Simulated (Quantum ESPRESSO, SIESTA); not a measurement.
## fcc Pt: pressure against volume, fitted and tested on a withheld row

System: fcc Pt, 1 Pt in the cell, space group Fm-3m.

Method: Kohn-Sham DFT, PBEsol, GBRV 1.5 ultrasoft pseudopotentials, plane waves (Quantum ESPRESSO 7.5). Settings shared by all rows: setting pp gbrv-pbesol-1.5, setting xc PBEsol, setting ecut 45, setting ecutrho 270, setting stress on, setting alpha 0.3, setting mix plain, setting width 0.1, setting sym 1, setting ε 1.00e-8, setting k (13, 13, 13), 13×13×13 k-mesh.

Each row is one run; the cell is scaled evenly and the fractional positions agree within 0.0002.

Results; the value marked ? is withheld (times on 2 MPI ranks of Arm Neoverse N1, shared host):

| volume (Å³/atom) | pressure (GPa) | time |
| --- | --- | --- |
| 14.391 | 13.33 | 7.1 s |
| 14.704 | 6.03 | 7.2 s |
| 15.017 | -0.36 | 7.2 s |
| 15.33 | ? | 7.2 s |
| 15.643 | -10.87 | 7.3 s |
| 15.956 | -15.22 | 8 s |
| 16.268 | -18.94 | 8.1 s |
| 16.581 | -22.19 | 8.2 s |
| 16.894 | -24.99 | 8.2 s |

What pressure should the row at volume = 15.33 Å³/atom hold? Fit a suitable law to the other rows.

**Law.** The bulk modulus is B = −dP/d ln V, and it changes with volume, so the pressure is fitted as a parabola in u = ln(V/15.643). In symbols, P = c0 + c1 u + c2 u², with pressure in GPa.

**Fit.** Least squares on 8 rows gives c0 = -10.8937, c1 = -233.441 and c2 = 666.994.

| volume (Å³/atom) | u | computed | fit | computed − fit |
| --- | --- | --- | --- | --- |
| 14.391 | -0.083421 | 13.33 | 13.222 | 0.108 |
| 14.704 | -0.061904 | 6.03 | 6.113 | -0.083 |
| 15.017 | -0.040841 | -0.36 | -0.247 | -0.113 |
| 15.643 | 0 | -10.87 | -10.894 | 0.024 |
| 15.956 | 0.019811 | -15.22 | -15.257 | 0.037 |
| 16.268 | 0.039176 | -18.94 | -19.015 | 0.075 |
| 16.581 | 0.058234 | -22.19 | -22.226 | 0.036 |
| 16.894 | 0.076935 | -24.99 | -24.906 | -0.084 |

At V = 15.643, where u = 0, the slope gives B = −dP/d ln V = 233 GPa. The fit crosses zero pressure at u = -0.0417, V = 15 Å³/atom.

The printed pressures lie about 0.52 GPa under −dE/dV of the same runs, a sign of an unconverged basis, so the zero of this fit need not be the minimum of the energy.

**Prediction.** At volume = 15.33 Å³/atom, u = -0.020212, so the law predicts -5.903 GPa. The computed value is -5.97 GPa, 0.067 below the prediction (1.1 % of it). The row lies between fitted rows, so this is an interpolation. The miss is about equal to the rms residual of the fit, 0.077.

[Hosts, paths, dates, database ids (printed as entryN), source tags and the programs' standing remarks are cut or masked in the printed files.]
